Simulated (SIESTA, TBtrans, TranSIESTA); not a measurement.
# Green-function transport: C2 chain between two Zr chains (relaxed at zero bias, lead layers held), part 3 of 5

Aim: the current through C2 chain between two Zr chains (relaxed at zero bias, lead layers held) as the bias grows, with the potential solved under bias. The current runs along the third cell vector; the first and last atoms are layers of the leads.

SIESTA 5.4.2, TranSIESTA 5.4.2 and TBtrans 5.4.2; PBE, numerical atomic orbitals (SZP), PseudoDojo norm-conserving files converted to PSML; Green functions with half-infinite leads (the session's first sound run).

So far, transmission at the Fermi level: step 5 (transmission at zero bias) 0.397. Also open channels of the lead: step 5 4.00.

### 6. The open system under bias, bias 0.25 V

This step: PBE, numerical atomic orbitals (SZP), PseudoDojo norm-conserving files converted to PSML; open system by non-equilibrium Green functions (TranSIESTA 5.4.2).

The lower lead's level is set to +0.125 eV and the upper one's to -0.125 eV. The run starts from the density of the voltage before, since a large jump in bias often fails to converge.

The input, DEV.fdf:

```
SystemLabel DEV
NumberOfAtoms 12
NumberOfSpecies 2
%block ChemicalSpeciesLabel
  1 40 Zr
  2 6 C
%endblock ChemicalSpeciesLabel
LatticeConstant 1.0 Ang
%block LatticeVectors
  9.000000 0.000000 0.000000
  0.000000 9.000000 0.000000
  0.000000 0.000000 28.290400
%endblock LatticeVectors
AtomicCoordinatesFormat Ang
%block AtomicCoordinatesAndAtomicSpecies
  4.500000 4.500000 1.300000 1
  4.500000 4.500000 3.900000 1
  4.500000 4.500000 6.500000 1
  4.500000 4.500000 9.139954 1
  4.500000 4.500000 11.436522 1
  4.500000 4.500000 13.506481 2
  4.500000 4.500000 14.783908 2
  4.500000 4.500000 16.853892 1
  4.500000 4.500000 19.150455 1
  4.500000 4.500000 21.790400 1
  4.500000 4.500000 24.390400 1
  4.500000 4.500000 26.990400 1
%endblock AtomicCoordinatesAndAtomicSpecies
XC.Functional GGA
XC.Authors PBE
PAO.BasisSize SZP
PAO.EnergyShift 0.01 Ry
PAO.SplitNorm 0.15
Mesh.Cutoff 300 Ry
ElectronicTemperature 300 K
Spin non-polarized
MaxSCFIterations 120
SCF.MustConverge true
SCF.DM.Tolerance 0.002
SCF.H.Tolerance 0.03 eV
TS.SCF.DM.Tolerance 0.0001
TS.SCF.H.Tolerance 3.675e-04 Ry
SCF.Mixer.Method Pulay
SCF.Mixer.Weight 0.1
SCF.Mixer.History 4
WriteMullikenPop 1
%block kgrid.MonkhorstPack
  1 0 0 0.0
  0 1 0 0.0
  0 0 6 0.0
%endblock kgrid.MonkhorstPack
%block TS.Elecs
  Left
  Right
%endblock TS.Elecs
%block TS.Elec.Left
  HS ELEC.TSHS
  DM-init bulk
  chemical-potential Left
  semi-inf-direction -A3
  electrode-position 1
  bulk true
  Eta 0.0001 eV
  Out-of-core true
  tbt.Out-of-core false
%endblock TS.Elec.Left
%block TS.Elec.Right
  HS ELEC.TSHS
  DM-init bulk
  chemical-potential Right
  semi-inf-direction +A3
  electrode-position end -1
  bulk true
  Eta 0.0001 eV
  Out-of-core true
  tbt.Out-of-core false
%endblock TS.Elec.Right
%block TS.ChemPots
  Left
  Right
%endblock TS.ChemPots
%block TS.ChemPot.Left
  mu V/2
  contour.eq
    begin
      C-Left
      T-Left
    end
%endblock TS.ChemPot.Left
%block TS.Contour.C-Left
  part circle
  from -70.0 eV + V/2 to -10 kT + V/2
  points 40
  method g-legendre
%endblock TS.Contour.C-Left
%block TS.Contour.T-Left
  part tail
  from prev to inf
  points 10
  method g-fermi
%endblock TS.Contour.T-Left
%block TS.ChemPot.Right
  mu -V/2
  contour.eq
    begin
      C-Right
      T-Right
    end
%endblock TS.ChemPot.Right
%block TS.Contour.C-Right
  part circle
  from -70.0 eV - V/2 to -10 kT - V/2
  points 40
  method g-legendre
%endblock TS.Contour.C-Right
%block TS.Contour.T-Right
  part tail
  from prev to inf
  points 10
  method g-fermi
%endblock TS.Contour.T-Right
TS.Elecs.Neglect.Principal true
TS.Contours.Eq.Pole 2.5 eV
%block TS.Contours.nEq
  neq
%endblock TS.Contours.nEq
%block TS.Contour.nEq.neq
  part line
  from -|V|/2 - 5 kT to |V|/2 + 5 kT
  delta 0.02 eV
  method mid-rule
%endblock TS.Contour.nEq.neq
SaveElectrostaticPotential true
DM.UseSaveDM true
SolutionMethod transiesta
TS.Voltage 0.25 eV
TS.SCF.dQ.Converge false
TS.Contours.nEq.Eta 0.005 eV
```

On the command line:

```sh
$ OMP_NUM_THREADS=1 mpirun -n 4 siesta DEV.fdf > main.scf0.25.out
```

The program printed:

```text
[set-up: chosen lines alone; mixer, timer, moment and ruler lines and repeats of a warning are left out throughout]
                           *  WELCOME TO SIESTA  *
reinit: Reading from file DEV.fdf
reinit: System Label: DEV
Semicore shell(s) with  8 electrons included in the valence for Zr
# WARNING: This information might be incomplete!
siesta: System type = chain
initatomlists: Number of atoms, orbitals, and projectors:     12   148   196
redata: Spin configuration                          = none
redata: Mesh Cutoff                                 =   300.0000 Ry
redata: Max. number of SCF Iter                     =      120
Total number of electrons:   128.000000
siesta: k-grid: Number of k-points = 4
ts: Voltage                                         =    0.2500 Volts
ts: Electronic temperature                          =  300.000000 K
ts: Solution method                                 =    BTD
ts:           >> Electrodes <<
ts: >> Left
ts:   Semi-infinite direction for electrode         = negative wrt. E3
ts:   Chemical shift                                =    0.125000 eV
ts:   Electronic temperature                        =  300.000000 K
ts:   Bulk H, S in electrode region                 =    T
ts: >> Right
ts:   Semi-infinite direction for electrode         = positive wrt. E3
ts:   Chemical shift                                =   -0.125000 eV
ts:   Electronic temperature                        =  300.000000 K
ts:   Bulk H, S in electrode region                 =    T
ts:            >> Residual contour <<
ts:    Number of poles                              =   16
ts:    Number of poles                              =   16
ts:          >> Equilibrium contour <<
ts:         >> non-Equilibrium contour <<
 Left principal cell is perfect!
 Right principal cell is perfect!
Attempting to read DM, EDM from TSDE file... Succeeded...
                     *  WELCOME TO TRANSIESTA  *
InitMesh: MESH = 96 x 96 x 300 = 2764800
InitMesh: Mesh cutoff (required, used) =   300.000   310.790 Ry
[...]
transiesta: Charge distribution, target =    128.00000
Total charge                  [Q]  :    127.94478
Device                        [D]  :     55.38465
Left                          [E1] :    35.08975
Left                 / device [C1] :     0.73517
Right                         [E2] :    35.08975
Right                / device [C2] :     0.73521
Other                         [O]  :      0.91025
Excess charge                [dQ]  : -5.52160E-02
ts-q:         D        E1        C1        E2        C2         dQ
ts-q:    56.485    35.090     0.867    35.090     0.591  0.103E+01
[...]
iscf     Eharris(eV)        E_KS(eV)     FreeEng(eV)     dDmax    Ef(eV) dHmax(eV)
ts-scf:    1   -17267.872719   -17291.934748   -17291.934748  0.349080 -2.746928 17.733039
ts-q:   132.451    35.090  -155.519    35.090     1.101 -0.789E+02
ts-scf:    2    75276.178326    11366.419380    11366.419380 77.668856 -2.746928730.206053
ts-q:    55.146    35.090     1.106    35.090     0.846  0.188E+00
ts-scf:    3   -18729.956385   -17304.772254   -17304.772254 77.614205 -2.746928 13.434175
ts-q:    54.283    35.090     0.999    35.090     0.545 -0.108E+01
ts-scf:    4   -17282.184816   -17299.183850   -17299.183850  0.275779 -2.746928  8.454994
ts-q:    54.587    35.090     0.997    35.090     0.682 -0.644E+00
ts-scf:    5   -17307.635005   -17303.261821   -17303.261821  0.058711 -2.746928  7.362973
ts-q:    60.178    35.090     0.894    35.090     0.832  0.499E+01
ts-scf:    6   -17141.088373   -17276.890884   -17276.890884  0.631325 -2.746928 33.699852
ts-q:    58.461    35.090     0.851    35.090     0.821  0.322E+01
ts-scf:    7   -17314.500573   -17292.792332   -17292.792332  0.248527 -2.746928 24.711779
ts-q:    54.426    35.090     0.786    35.090     0.680 -0.102E+01
ts-scf:    8   -17263.327390   -17297.829857   -17297.829857  0.559757 -2.746928  7.552234
ts-q:    54.757    35.090     0.779    35.090     0.699 -0.675E+00
ts-scf:    9   -17300.653483   -17299.124422   -17299.124422  0.040607 -2.746928  5.501848
ts-q:    55.602    35.090     0.762    35.090     0.736  0.191E+00
ts-scf:   10   -17302.086798   -17301.397017   -17301.397017  0.105986 -2.746928  3.260906
ts-q:    55.055    35.090     0.774    35.090     0.722 -0.359E+00
ts-scf:   11   -17298.089897   -17300.164933   -17300.164933  0.061547 -2.746928  4.083162
ts-q:    54.692    35.090     0.762    35.090     0.719 -0.737E+00
[... further lines left out ...]
ts-q:    55.378    35.090     0.742    35.090     0.732 -0.587E-01
ts-scf:   16   -17301.219996   -17301.286873   -17301.286873  0.002318 -2.746928  0.083831
ts-q:    55.385    35.090     0.742    35.090     0.732 -0.513E-01
ts-scf:   17   -17301.367071   -17301.327005   -17301.327005  0.001097 -2.746928  0.046233
ts-q:    55.382    35.090     0.740    35.090     0.731 -0.578E-01
ts-scf:   18   -17301.376758   -17301.351962   -17301.351962  0.002183 -2.746928  0.045091
ts-q:    55.388    35.090     0.739    35.090     0.728 -0.552E-01
ts-scf:   19   -17301.603798   -17301.478779   -17301.478779  0.004189 -2.746928  0.114783
ts-q:    55.384    35.090     0.740    35.090     0.731 -0.555E-01
ts-scf:   20   -17301.321645   -17301.400261   -17301.400261  0.003463 -2.746928  0.020801
ts-q:    55.385    35.090     0.740    35.090     0.731 -0.553E-01
ts-scf:   21   -17301.449042   -17301.424688   -17301.424688  0.000670 -2.746928  0.008837
ts-q:    55.386    35.090     0.740    35.090     0.731 -0.536E-01
ts-scf:   22   -17301.474689   -17301.449718   -17301.449718  0.000442 -2.746928  0.011040
ts-q:    55.385    35.090     0.740    35.090     0.731 -0.545E-01
ts-scf:   23   -17301.436216   -17301.442965   -17301.442965  0.000129 -2.746928  0.006627
ts-q:    55.385    35.090     0.740    35.090     0.731 -0.549E-01
ts-scf:   24   -17301.428801   -17301.435879   -17301.435879  0.000216 -2.746928  0.004320
ts-q:    55.386    35.090     0.740    35.090     0.731 -0.541E-01
ts-scf:   25   -17301.449987   -17301.442947   -17301.442947  0.000182 -2.746928  0.007181
ts-q:    55.385    35.090     0.740    35.090     0.731 -0.551E-01
ts-scf:   26   -17301.418447   -17301.430702   -17301.430702  0.000253 -2.746928  0.001926
ts-q:    55.385    35.090     0.740    35.090     0.731 -0.550E-01
ts-scf:   27   -17301.430896   -17301.430791   -17301.430791  0.000043 -2.746928  0.001555
SCF Convergence by DM+H criterion
max |DM_out - DM_in|         :     0.0000425841
max |H_out - H_in|      (eV) :     0.0015552777
     Q(TS) - Q(dev)          :    -0.0549526278
SCF cycle converged after 27 iterations
[...]
siesta: E_KS(eV) =           -14045.9917
[...]
Max    5.209684    constrained
[...]
Max    3.097665    constrained
[...]
transiesta: Charge distribution, target =    128.00000
Total charge                  [Q]  :    127.94505
Device                        [D]  :     55.38483
Left                          [E1] :    35.08975
Left                 / device [C1] :     0.73982
Right                         [E2] :    35.08975
Right                / device [C2] :     0.73065
Other                         [O]  :      0.91025
Excess charge                [dQ]  : -5.49526E-02
[...]
siesta: Final energy (eV):
siesta:  Band Struct. =   -3075.257129
siesta:       Kinetic =    4219.311818
siesta:       Hartree =    9613.671382
siesta:         Edftu =       0.000000
siesta:       Eso     =       0.000000
siesta:    Ext. field =       0.000000
siesta:         Exch. =   -2630.728536
siesta:         Corr. =    -199.034742
siesta:     Bulk bias =       0.000000
siesta:   Exch.-corr. =   -2829.763279
siesta:  Ion-electron =  -24155.690912
siesta:       Ion-ion =    -893.520736
siesta:       Ekinion =       0.000000
siesta: D3 dispersion =       0.000000
siesta:         Total =  -14045.991726
ts:         E-dN  =       0.408330
ts:     Band Stru =   -1285.484378
ts:       Kinetic =    1824.567250
ts:      Ion-elec =  -25016.385408
ts:         Total =  -17301.430791
siesta:         Fermi =      -2.746928
siesta: Atomic forces (eV/Ang):
siesta:      1    0.000000    0.000000   -0.071230
siesta:      2    0.000000    0.000000    0.323763
siesta:      3   -0.000000    0.000000   -4.947553
siesta:      4   -0.000000   -0.000000    3.033013
siesta:      5    0.000000    0.000000   -0.293430
siesta:      6    0.000000   -0.000000   -1.509735
siesta:      7   -0.000000    0.000000    1.659168
siesta:      8   -0.000000    0.000000    0.047014
siesta:      9    0.000000   -0.000000   -3.097665
siesta:     10    0.000000    0.000000    5.209684
siesta:     11    0.000000    0.000000   -0.336236
siesta:     12   -0.000000    0.000000   -0.112161
siesta: ----------------------------------------
siesta:    Tot    0.000000    0.000000   -0.095369
[...]
WARNING: BASIS_ENTHALPY and BASIS_HARRIS_ENTHALPY files are deprecated. They will be removed in future releases.
[...]
Mulliken Atomic Populations:
Atom #   charge [q] valence [e]  Species
     1    -0.000001   12.000001  Zr
     2    -0.003552   12.003552  Zr
     3     0.088768   11.911232  Zr
     4    -0.071410   12.071410  Zr
     5     0.321970   11.678030  Zr
     6    -0.318066    4.318066  C
     7    -0.320233    4.320233  C
     8     0.335070   11.664930  Zr
     9    -0.067393   12.067393  Zr
    10     0.093143   11.906857  Zr
    11    -0.003344   12.003344  Zr
    12    -0.000001   12.000001  Zr
--------------------
 Total     0.054953
[...]
dhscf: Vacuum level (max, mean) =    0.731272   -0.106285 eV
[...]
Job completed
Job completed
```

It took 20 s on 4 MPI ranks of Arm Neoverse V2, shared host; peak memory 1.1 GiB.

This step gave:

| Property | Result |
| --- | --- |
| excess charge of the open region | -0.055 e |

The potential energy less that at 0 V, bias 0.25 V oscillates, so the rows of the table below give means over windows of 1 Å about each position, cut where the curve ends. Its maxima inside the range that stand out by 2 % of the span (Å: eV): 7.4: 0.129, 9.1: 0.136, 11.3: 0.146, 14.6: 0.0113, 18.3: -0.107, 19.9: -0.117. Its minima: 8.4: 0.117, 10.0: 0.104, 13.8: -0.0111, 17.0: -0.146, 19.1: -0.136, 20.8: -0.129.

Electrostatic, mean over the points within 1.5 Å of the atoms' projections. Table of potential energy less that at 0 V, bias 0.25 V by z; means over each step:

z (Å), potential energy less that at 0 V, bias 0.25 V (eV) and a bar from the least value:
```
        0      0.125 #############################
        1      0.124 #############################
        2      0.123 #############################
        3      0.122 ############################
        4      0.121 ############################
        5      0.122 #############################
        6      0.124 #############################
        7      0.127 #############################
        8      0.123 #############################
        9      0.128 #############################
       10      0.109 ###########################
       11      0.136 ##############################
       12      0.110 ###########################
       13      0.026 ##################
       14     -0.003 ###############
       15     -0.007 ###############
       16     -0.082 ######
       17     -0.140 
       18     -0.114 ###
       19     -0.126 ##
       20     -0.121 ##
       21     -0.127 #
       22     -0.124 ##
       23     -0.123 ##
       24     -0.122 ##
       25     -0.122 ##
       26     -0.123 ##
       27     -0.124 ##
       28     -0.125 ##
```

The open region is not held to a fixed charge; it ends 0.055 electron under neutrality, which can shift levels.

### 7. Transmission and current under bias, bias 0.25 V

This step: PBE, numerical atomic orbitals (SZP), PseudoDojo norm-conserving files converted to PSML; open system by non-equilibrium Green functions (TBtrans 5.4.2).

The transmission is formed anew from the Hamiltonian under bias, and the current is its integral weighted by the difference of the leads' Fermi functions.

The input, TBT.fdf:

```
TS.Voltage 0.25 eV
%block TBT.k
  1 0 0 0.0
  0 1 0 0.0
  0 0 1 0.0
%endblock TBT.k
%block TBT.Contour.line
  from -2.0125 eV to 2.0125 eV
  delta 0.025 eV
  method mid-rule
%endblock TBT.Contour.line
TBT.T.Bulk true
TBT.DOS.Gf true
TBT.T.Eig 3
TBT.Elecs.Eta 0.0001 eV
TBT.DOS.A true
TBT.Current.Orb true
%include DEV.fdf
```

On the command line:

```sh
$ OMP_NUM_THREADS=1 mpirun -n 4 tbtrans TBT.fdf > main.tbt0.25.out
```

The program printed:

```text
[set-up: chosen lines alone; mixer, timer, moment and ruler lines and repeats of a warning are left out throughout]
                           *  WELCOME TO TBtrans  *
reinit: Reading from file TBT.fdf
reinit: System Label: DEV
tbt: Number of transport k-points = 1
tbt: Electronic temperature (reference)             =  300.0000 K
tbt: Voltage                                        =    0.2500 Volts
tbt:           >> Electrodes <<
tbt: >> Left
tbt:   Chemical shift                               =    0.125000 eV
tbt:   Electronic temperature                       =  300.000000 K
tbt:   Electrode self-energy imaginary Eta          =  0.1000E-03 eV
tbt: >> Right
tbt:   Chemical shift                               =   -0.125000 eV
tbt:   Electronic temperature                       =  300.000000 K
tbt:   Electrode self-energy imaginary Eta          =  0.1000E-03 eV
ts:              >> TBtrans contour <<
 Left principal cell is perfect!
 Right principal cell is perfect!
Region (6): [A]-device
  [ 4 -- 9 ]
  [ 1 -- 3 ]
  [ 4 -- 7 ]
  [ 10 -- 12 ]
  [ 6 -- 9 ]
Region (3): [TRI] device region
tbt: [memory] sum of electrode and sparse: 493.797 kB
tbt: Estimated file size of DEV.TBT.nc: 2.602 MB
[...]
Currents (ensure entire Fermi function window):
Left -> Right, V [V] / I [A]: 0.250000     V / 0.386757E-05 A
Left -> Right, V [V] / P [W]: 0.250000     V / -.476744E-06 W
```

Run time: 0.95 s. Hardware: 4 MPI ranks; peak memory 0.19 GiB.

This step gave:

| Item | Value |
| --- | --- |
| transmission at the Fermi level | 0.3978 |
| current | 7.74e-6 A, both spins |

One spin; bias 0.25 V. The transmission by energy, zero at the mean Fermi level:

| energy (eV) | transmission |
| --- | --- |
| -2.000 | 0.0225 |
| -1.900 | 0.0182 |
| -1.800 | 0.0139 |
| -1.700 | 0.00996 |
| -1.600 | 0.00701 |
| -1.500 | 0.959 |
| -1.475 | 1.25 |
| -1.400 | 1.02 |
| -1.300 | 0.794 |
| -1.200 | 0.657 |
| -1.100 | 0.564 |
| -1.000 | 0.539 |
| -0.900 | 0.536 |
| -0.800 | 0.477 |
| -0.700 | 0.442 |
| -0.600 | 0.419 |
| -0.500 | 0.403 |
| -0.400 | 0.393 |
| -0.300 | 0.388 |
| -0.200 | 0.387 |
| -0.100 | 0.391 |
| 0.000 | 0.398 |
| 0.100 | 0.409 |
| 0.200 | 0.425 |
| 0.300 | 0.445 |
| 0.400 | 0.472 |
| 0.500 | 0.505 |
| 0.600 | 0.546 |
| 0.700 | 0.598 |
| 0.800 | 0.665 |
| 0.875 | 0.719 |
| 0.900 | 0.712 |
| 1.000 | 0.0317 |
| 1.100 | 0.0327 |
| 1.200 | 0.0338 |
| 1.300 | 0.0351 |
| 1.400 | 0.0365 |
| 1.500 | 0.0380 |
| 1.600 | 0.0397 |
| 1.700 | 0.0415 |
| 1.800 | 0.0435 |
| 1.900 | 0.0459 |
| 2.000 | 0.0490 |

The current is 7.74 μA for both spins, so I/V is 0.399 G0. TBtrans prints one spin, half of that. By hand: Landauer's sum over the window from -0.125 to 0.125 eV: T at five even points is 0.389, 0.393, 0.398, 0.404, 0.413, Simpson's rule gives a mean of 0.399, and I ≈ 77.48 µS × 0.399 × 0.25 V = 7.73 μA, with sharp Fermi edges.

[end of part 3 of 5]

[Logs are printed without paths, hosts, clocks, repeated set-up lines and the standing remarks that a program may print on its own settings, such as how far it seeks lower states.]

[Hosts, paths, dates, database ids (printed as entryN), source tags and the programs' standing remarks are cut or masked in the printed files.]

[The hand estimate by Mott's formula is printed only where it lies within 25 % of the full integral.]
